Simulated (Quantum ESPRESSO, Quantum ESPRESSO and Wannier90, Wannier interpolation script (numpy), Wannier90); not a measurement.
## Spin Hall response of honeycomb sheet of PBi

Wanted: a Wannier model of honeycomb sheet of PBi with spin–orbit coupling and its spin Hall conductivity.

Main program and level: Quantum ESPRESSO and Wannier90; PBE, plane waves, spinors with spin–orbit coupling; Wannier interpolation.

### Step 1. The starting structure

The cell holds 2 atoms: 1 P and 1 Bi. Its edges and angles: a = 3.692 Å, b = 3.692 Å, c = 14.400 Å, α = 90.0°, β = 90.0°, γ = 120.0°. own sheet built from covalent radii, 13 A of vacuum; start for a relaxation. Vacuum lies along c.

 

### Step 2. Coarse relaxation

The built sheet is only a guess, so atoms and in-plane cell are relaxed first, cheaply: no spin–orbit coupling and a coarse mesh. The height of the cell is held.

relax.in reads:

```
&control
  calculation = 'vc-relax', prefix = 'w', outdir = './tmp', pseudo_dir = './pseudo', forc_conv_thr = 2e-03, etot_conv_thr = 1e-5, nstep = 45
/
&system
  ibrav = 0, nat = 2, ntyp = 2
  ecutwfc = 59
  occupations = 'smearing', smearing = 'fd', degauss = 0.003675
/
&electrons
  conv_thr = 1e-09, mixing_beta = 0.4, electron_maxstep = 100
/
&ions
/
&cell
  cell_dofree = '2Dxy', press_conv_thr = 2.0
/
CELL_PARAMETERS angstrom
 3.6915440000 0.0000000000 0.0000000000
 -1.8457720000 3.1969710000 0.0000000000
 0.0000000000 0.0000000000 14.4000000000
ATOMIC_SPECIES
 P 1.0 P.upf
 Bi 1.0 Bi.upf
ATOMIC_POSITIONS crystal
 P 0.3333333300 0.6666666700 0.5486111100
 Bi 0.6666666700 0.3333333300 0.4513888900
K_POINTS automatic
 5 5 1 0 0 0
```

Command:

```sh
OMP_NUM_THREADS=1 mpirun -n 4 pw.x -nk 4 -in relax.in > relax.out
```

What it wrote:

```text
[excerpt: banner, timings and solver notes left out]
Program PWSCF v.7.5 starts
     bravais-lattice index     =            0
     lattice parameter (alat)  =       6.9760  a.u.
     unit-cell volume          =    1146.8479 (a.u.)^3
     number of atoms/cell      =            2
     number of atomic types    =            2
     number of electrons       =        20.00
     number of Kohn-Sham states=           14
[...]
Called by electrons:
     Called by c_bands:
     Called by *egterg:
     Called by h_psi:
                                        0.00s GPU  (     808 calls)
     General routines
     Parallel routines
=------------------------------------------------------------------------------=
   JOB DONE.
=------------------------------------------------------------------------------=
=------------------------------------------------------------------------------=
   JOB DONE.
=------------------------------------------------------------------------------=
[key lines of the parts left out:]
!    total energy              =    -177.91351960 Ry
the Fermi energy is    -0.4214 ev
convergence has been achieved in  13 iterations
```

It took 42 s on 4 MPI ranks of Arm Neoverse V2, shared host.

Over 10 geometries the lattice constant goes from 3.692 to 3.857 Å and the thickness between the outer atoms from 1.40 to 1.49 Å; the total force ends at 3.0e-4 eV/Å.

### Step 3. Relaxation

A finer mesh and a tighter force limit carry the relaxation on; a new start also renews the basis for the changed cell.

relax.in reads:

```
&control
  calculation = 'vc-relax', prefix = 'w', outdir = './tmp', pseudo_dir = './pseudo', forc_conv_thr = 4e-04, etot_conv_thr = 1e-5, nstep = 45
/
&system
  ibrav = 0, nat = 2, ntyp = 2
  ecutwfc = 59
  occupations = 'smearing', smearing = 'fd', degauss = 0.003675
/
&electrons
  conv_thr = 1e-09, mixing_beta = 0.4, electron_maxstep = 100
/
&ions
/
&cell
  cell_dofree = '2Dxy', press_conv_thr = 0.5
/
CELL_PARAMETERS angstrom
 3.8572250007 0.0000000000 0.0000000000
 -1.9286125003 3.3404548387 0.0000000000
 0.0000000000 0.0000000000 14.4000000000
ATOMIC_SPECIES
 P 1.0 P.upf
 Bi 1.0 Bi.upf
ATOMIC_POSITIONS crystal
 P 0.3333333333 0.6666666667 0.5516029407
 Bi 0.6666666667 0.3333333333 0.4483970593
K_POINTS automatic
 7 7 1 0 0 0
```

What it wrote:

```text
[excerpt: banner, timings and solver notes left out]
[banner, memory and clock lines left out]
     bravais-lattice index     =            0
     lattice parameter (alat)  =       7.2891  a.u.
     unit-cell volume          =    1252.1019 (a.u.)^3
     number of atoms/cell      =            2
     number of atomic types    =            2
     number of electrons       =        20.00
     number of Kohn-Sham states=           14
[...]
total   stress  (Ry/bohr**3)                   (kbar)     P=       -0.31
   0.00000087  -0.00000000   0.00000000            0.13       -0.00        0.00
  -0.00000000   0.00000087   0.00000000           -0.00        0.13        0.00
  -0.00000000  -0.00000000  -0.00000813           -0.00       -0.00       -1.20
     XML data file, charge density, pseudopotentials, collected wavefunctions
                                        0.00s GPU  (     602 calls)
                                        0.00s GPU  (     602 calls)
[key lines of the parts left out:]
!    total energy              =    -177.91634501 Ry
the Fermi energy is    -0.5363 ev
convergence has been achieved in  12 iterations
```

The job ended after 33 s (4 MPI ranks).

Over 9 geometries the lattice constant goes from 3.857 to 3.876 Å and the thickness between the outer atoms from 1.49 to 1.48 Å; the total force ends at 0.0053 eV/Å.

### Step 4. The state with spin–orbit coupling

A spin Hall current needs spin–orbit coupling here, so the states are spinors from the start. The run fixes the density and the energy scale for the windows of the Wannier step.

scf.in reads:

```
&control
  calculation = 'scf', prefix = 'w', outdir = './tmp', pseudo_dir = './pseudo'
/
&system
  ibrav = 0, nat = 2, ntyp = 2
  ecutwfc = 56
  occupations = 'smearing', smearing = 'fd', degauss = 0.003675
  nbnd = 29
  noncolin = .true., lspinorb = .true.
/
&electrons
  conv_thr = 1e-09, mixing_beta = 0.4, mixing_mode = 'plain', electron_maxstep = 100
/
CELL_PARAMETERS angstrom
 3.87573158 0.00000000 0.00000000
 -1.93786579 3.35648200 0.00000000
 0.00000000 0.00000000 14.40000000
ATOMIC_SPECIES
 P 1.0 P.upf
 Bi 1.0 Bi.upf
ATOMIC_POSITIONS crystal
 P 0.33333333 0.66666667 0.55142374
 Bi 0.66666667 0.33333333 0.44857626
K_POINTS automatic
 6 6 1 0 0 0
```

Command:

```sh
OMP_NUM_THREADS=1 mpirun -n 4 pw.x -nk 4 -in scf.in > scf.out
```

What it wrote:

```text
[excerpt: banner, timings and solver notes left out]
[banner, memory and clock lines left out]
     bravais-lattice index     =            0
     lattice parameter (alat)  =       7.3241  a.u.
     unit-cell volume          =    1264.1456 (a.u.)^3
     number of atoms/cell      =            2
     number of atomic types    =            2
     number of electrons       =        20.00
     number of Kohn-Sham states=           29
     kinetic-energy cutoff     =      56.0000  Ry
     charge density cutoff     =     224.0000  Ry
     scf convergence threshold =      1.0E-09
     mixing beta               =       0.4000
     number of iterations used =            8  plain     mixing
     Exchange-correlation= PBE
                           (   1   4   3   4   0   0   0)
     Non magnetic calculation with spin-orbit
     celldm(1)=   7.324071  celldm(2)=   0.000000  celldm(3)=   0.000000
     celldm(4)=   0.000000  celldm(5)=   0.000000  celldm(6)=   0.000000
     crystal axes: (cart. coord. in units of alat)
               a(1) = (   1.000000   0.000000   0.000000 )
               a(2) = (  -0.500000   0.866025   0.000000 )
               a(3) = (   0.000000   0.000000   3.715428 )
     reciprocal axes: (cart. coord. in units 2 pi/alat)
               b(1) = (  1.000000  0.577350 -0.000000 )
               b(2) = (  0.000000  1.154701  0.000000 )
               b(3) = (  0.000000 -0.000000  0.269148 )
     PseudoPot. # 1 for P  read from file:
     ./pseudo/P.upf
     Pseudo is Norm-conserving + core correction, Zval =  5.0
     Generated using ONCVPSP code by D. R. Hamann
     PseudoPot. # 2 for Bi read from file:
     ./pseudo/Bi.upf
     Pseudo is Norm-conserving + core correction, Zval = 15.0
     Generated using ONCVPSP code by D. R. Hamann
     atomic species   valence    mass     pseudopotential
     P                 5.00     1.00000     P ( 1.00)
     Bi               15.00     1.00000     Bi( 1.00)
      6 Sym. Ops. (no inversion) found
   Cartesian axes
     site n.     atom                  positions (alat units)
         1        P      tau(   1) = (  -0.0000000   0.5773503   2.0487750  )
         2        Bi     tau(   2) = (   0.5000000   0.2886751   1.6666526  )
     number of k points=     7  Fermi-Dirac smearing, width (Ry)=  0.0037
                       cart. coord. in units 2pi/alat
        k(    1) = (   0.0000000   0.0000000   0.0000000), wk =   0.0277778
        k(    2) = (   0.0000000   0.1924501   0.0000000), wk =   0.1666667
[... cut ...]
   -24.9332 -24.9332 -24.8767 -24.8767 -21.9775 -21.9775 -21.9100 -21.9100
   -21.8953 -21.8953 -13.7693 -13.7693  -8.1778  -8.1778  -2.1303  -2.1303
    -1.2961  -1.2961  -1.0625  -1.0625   0.1481   0.1481   1.7460   1.7460
     2.9706   2.9706   3.2892   3.2893   3.8584
          k = 0.0000 0.1925 0.0000 (  8967 PWs)   bands (ev):
   -24.9300 -24.9299 -24.8778 -24.8750 -21.9726 -21.9705 -21.9141 -21.9136
   -21.8927 -21.8893 -13.4548 -13.4322  -8.2477  -8.1979  -3.5498  -2.9049
    -2.1358  -1.8126  -1.4320  -1.3970   0.5985   0.7984   1.6574   2.3734
     2.8923   3.0444   3.7186   3.7489   4.2046
          k = 0.0000 0.3849 0.0000 (  8965 PWs)   bands (ev):
   -24.9239 -24.9237 -24.8772 -24.8743 -21.9661 -21.9620 -21.9185 -21.9169
   -21.8823 -21.8801 -12.5515 -12.5138  -8.8797  -8.8411  -4.7006  -4.1449
    -2.8178  -2.5061  -1.9268  -1.7266   0.0936   0.4567   1.8938   2.5059
     2.9944   3.1687   4.4443   4.4891   5.1038
          k = 0.0000-0.5774 0.0000 (  8964 PWs)   bands (ev):
   -24.9208 -24.9208 -24.8754 -24.8754 -21.9632 -21.9632 -21.9173 -21.9173
   -21.8756 -21.8756 -11.6752 -11.6752  -9.7909  -9.7909  -4.4461  -4.4461
    -2.9670  -2.9670  -2.3930  -2.3930   0.5317   0.5317   1.7606   1.7606
     3.0563   3.0563   4.6412   4.6412   6.1395
          k = 0.1667 0.2887 0.0000 (  8949 PWs)   bands (ev):
   -24.9272 -24.9230 -24.8777 -24.8742 -21.9686 -21.9594 -21.9195 -21.9160
   -21.8862 -21.8829 -12.8365 -12.8001  -8.5987  -8.5305  -4.4212  -3.6215
    -3.4419  -2.8158  -1.7398  -1.4733   0.8678   1.2338   1.7043   2.2775
     2.9171   3.1289   4.2870   4.3072   4.8877
          k = 0.1667 0.4811 0.0000 (  8936 PWs)   bands (ev):
   -24.9242 -24.9162 -24.8771 -24.8742 -21.9651 -21.9507 -21.9247 -21.9161
   -21.8785 -21.8774 -11.7790 -11.7417  -9.6146  -9.5466  -4.8129  -4.2101
    -3.7441  -3.2980  -2.4041  -2.1265   0.8789   1.2037   1.8134   2.1960
     2.7467   2.9536   5.0215   5.1341   5.8222
          k = 0.3333 0.5774 0.0000 (  8973 PWs)   bands (ev):
   -24.9242 -24.9123 -24.8779 -24.8741 -21.9606 -21.9369 -21.9352 -21.9189
   -21.8779 -21.8778 -11.0138 -11.0112 -10.3127 -10.1858  -5.3448  -4.5996
    -3.6068  -2.8519  -2.8286  -2.6785   0.4447   0.9143   2.0590   2.7464
     3.1556   3.2569   6.0464   6.1511   6.3765
     the Fermi energy is    -0.5142 ev
!    total energy              =    -177.60100947 Ry
     estimated scf accuracy    <          4.2E-10 Ry
     smearing contrib. (-TS)   =      -0.00000009 Ry
     internal energy E=F+TS    =    -177.60100938 Ry
     The total energy is F=E-TS. E is the sum of the following terms:
     one-electron contribution =    -363.32124406 Ry
     hartree contribution      =     185.58638621 Ry
     xc contribution           =     -47.07338386 Ry
     ewald contribution        =      47.20723233 Ry
     convergence has been achieved in  10 iterations
     XML data file, charge density, pseudopotentials, collected wavefunctions
                                        0.00s GPU  (     100 calls)
                                        0.00s GPU  (     100 calls)
```

Elapsed: 17 s, on 4 MPI ranks; 69 s of CPU time.

Read from the output:

```yaml
fermi_energy: -0.5142 eV
```

The run, held to time reversal, converged; its Fermi energy lies at -0.51 eV on this program's zero.

### Step 5. States along a path

A path that lies mostly off the mesh serves as the test of the interpolation.

bands.in reads:

```
&control
  calculation = 'bands', prefix = 'w', outdir = './tmp', pseudo_dir = './pseudo', verbosity = 'low'
/
&system
  ibrav = 0, nat = 2, ntyp = 2
  ecutwfc = 56
  occupations = 'smearing', smearing = 'fd', degauss = 0.003675
  nbnd = 29
  noncolin = .true., lspinorb = .true.
/
&electrons
  conv_thr = 1e-09, mixing_beta = 0.4, mixing_mode = 'plain', electron_maxstep = 100, diago_full_acc = .true.
/
CELL_PARAMETERS angstrom
 3.87573158 0.00000000 0.00000000
 -1.93786579 3.35648200 0.00000000
 0.00000000 0.00000000 14.40000000
ATOMIC_SPECIES
 P 1.0 P.upf
 Bi 1.0 Bi.upf
ATOMIC_POSITIONS crystal
 P 0.33333333 0.66666667 0.55142374
 Bi 0.66666667 0.33333333 0.44857626
K_POINTS crystal_b
4
 0.00000000 0.00000000 0.00000000 10
 0.50000000 -0.00000000 0.00000000 10
 0.33333333 0.33333333 0.00000000 10
 0.00000000 0.00000000 0.00000000 10
```

Command:

```sh
OMP_NUM_THREADS=1 mpirun -n 4 pw.x -nk 4 -in bands.in > bands.out
```

What it wrote:

```text
[excerpt: banner, timings and solver notes left out]
[banner, memory and clock lines left out]
     bravais-lattice index     =            0
     lattice parameter (alat)  =       7.3241  a.u.
     unit-cell volume          =    1264.1456 (a.u.)^3
     number of atoms/cell      =            2
     number of atomic types    =            2
     number of electrons       =        20.00
     number of Kohn-Sham states=           29
     kinetic-energy cutoff     =      56.0000  Ry
     charge density cutoff     =     224.0000  Ry
     Exchange-correlation= PBE
[...]
-1.5031  -1.3862  -1.2675  -1.1736   0.3258   0.5299   1.6539   1.8381
     2.8938   2.9505   3.3431   3.3447   3.9024
          k = 0.0000 0.0000 0.0000 (  8963 PWs)   bands (ev):
   -24.9332 -24.9332 -24.8767 -24.8767 -21.9775 -21.9775 -21.9100 -21.9100
   -21.8954 -21.8954 -13.7693 -13.7693  -8.1778  -8.1778  -2.1303  -2.1303
    -1.2961  -1.2961  -1.0625  -1.0625   0.1481   0.1481   1.7460   1.7460
     2.9706   2.9706   3.2893   3.2893   3.8584
     XML data file, pseudopotentials, collected wavefunctions
                                        0.00s GPU  (     607 calls)
                                        0.00s GPU  (     607 calls)
```

Elapsed: 64 s, on 4 MPI ranks.

### Step 6. Non-self-consistent run

This interface needs every point of a uniform mesh, without symmetry, and many empty states for the outer window.

nscf.in reads:

```
&control
  calculation = 'nscf', prefix = 'w', outdir = './tmp', pseudo_dir = './pseudo', verbosity = 'low'
/
&system
  ibrav = 0, nat = 2, ntyp = 2
  ecutwfc = 56
  occupations = 'smearing', smearing = 'fd', degauss = 0.003675
  nbnd = 64
  noncolin = .true., lspinorb = .true.
  nosym = .true., noinv = .true.
/
&electrons
  conv_thr = 1e-09, mixing_beta = 0.4, mixing_mode = 'plain', electron_maxstep = 100, diago_full_acc = .true.
/
CELL_PARAMETERS angstrom
 3.87573158 0.00000000 0.00000000
 -1.93786579 3.35648200 0.00000000
 0.00000000 0.00000000 14.40000000
ATOMIC_SPECIES
 P 1.0 P.upf
 Bi 1.0 Bi.upf
ATOMIC_POSITIONS crystal
 P 0.33333333 0.66666667 0.55142374
 Bi 0.66666667 0.33333333 0.44857626
K_POINTS crystal
16
 0.0000000000 0.0000000000 0.0000000000 0.06250000
 0.0000000000 0.2500000000 0.0000000000 0.06250000
 0.0000000000 0.5000000000 0.0000000000 0.06250000
 ... (the rest of the uniform mesh)
```

Command:

```sh
OMP_NUM_THREADS=1 mpirun -n 4 pw.x -nk 4 -in nscf.in > nscf.out
```

What it wrote:

```text
[excerpt: banner, timings and solver notes left out]
[banner, memory and clock lines left out]
     bravais-lattice index     =            0
     lattice parameter (alat)  =       7.3241  a.u.
     unit-cell volume          =    1264.1456 (a.u.)^3
     number of atoms/cell      =            2
     number of atomic types    =            2
     number of electrons       =        20.00
     number of Kohn-Sham states=           64
     kinetic-energy cutoff     =      56.0000  Ry
     charge density cutoff     =     224.0000  Ry
[...]
2.9453   3.3611   5.2089   5.3745   5.9675   6.0179   6.1817   6.2180
     6.5379   6.5860   7.0159   7.0827   8.1658   8.2800   8.5425   8.6028
     8.8591   8.8833   9.2565   9.3288   9.6581   9.6710   9.7090   9.7410
    10.3581  10.6748  10.9076  11.0752  11.4760  11.6176  11.7213  11.7303
    12.1047  12.2405  12.6352  12.6484  12.8020  12.8191  12.8673  12.9389
     the Fermi energy is    -0.4766 ev
     (compare with:    -0.5142 eV, computed in scf)
     XML data file, pseudopotentials, collected wavefunctions
                                        0.00s GPU  (     250 calls)
                                        0.00s GPU  (     250 calls)
```

Wall time 85 s (4 MPI ranks); 5.7 min of CPU time.

### Step 7. The interface to Wannier90

Overlaps between neighbouring points give spreads and the position operator; the spin matrices serve the spin current.

pw2wan.in reads:

```
&inputpp
  outdir = './tmp', prefix = 'w', seedname = 'w'
  write_mmn = .true., write_amn = .true., write_spn = .true., spn_formatted = .true.
/
```

Command:

```sh
OMP_NUM_THREADS=1 mpirun -n 4 pw2wannier90.x -in pw2wan.in > pw2wannier90.out
```

What it wrote:

```text
[excerpt: banner, timings and solver notes left out]
[banner, memory and clock lines left out]
     Reading nscf_save data
     ./tmp/w.save/
     IMPORTANT: XC functional enforced from input :
     Exchange-correlation= PBE
                           (   1   4   3   4   0   0   0)
     Any further DFT definition will be discarded
     Please, verify this is what you really want
     Reading collected, re-writing distributed wavefunctions
      Spin CASE ( non-collinear )
  Wannier mode is: standalone
  -----------------
  *** Reading nnkp
  -----------------
[...]
-0.000005    0.577353    2.048761  1  1  1    1.000000
[... cut ...]
  *** Compute  A projections
  Number of local k points =       16
  AMN calculated
  ---------------
  *** Compute  M
  ---------------
  Number of local k points =       16
  MMN calculated
  ------------------
  *** Compute  Spin
  ------------------
  Number of local k points =       16
  SPIN calculated
  *** Orbital terms are not computed
  *** SHC terms are not computed
  ----------------
  *** Write bands
  ----------------
  *** Plot info is not printed
  *** Parity info is not printed
  ------------
  *** Stop pp
  ------------
     Internal routines:
     Internal routines:
```

It took 12 s on 4 MPI ranks.

(Part 1 of 3 ends here.)

[Logs and program files are shortened in this print: banners, set-up blocks, solver, clock and traceback lines can be left out without a mark of their own.]

[Logs are printed without paths, hosts, clocks, repeated set-up lines and the standing remarks that a program may print on its own settings, such as how far it seeks lower states.]

[Hosts, paths, dates, database ids (printed as entryN), source tags and the programs' standing remarks are cut or masked in the printed files.]

[Where a cell is said to come from a database of computed structures, the database is the Materials Project.]

[Lattice constants of own cells that a recipe calls measured were typed without a cited source.]
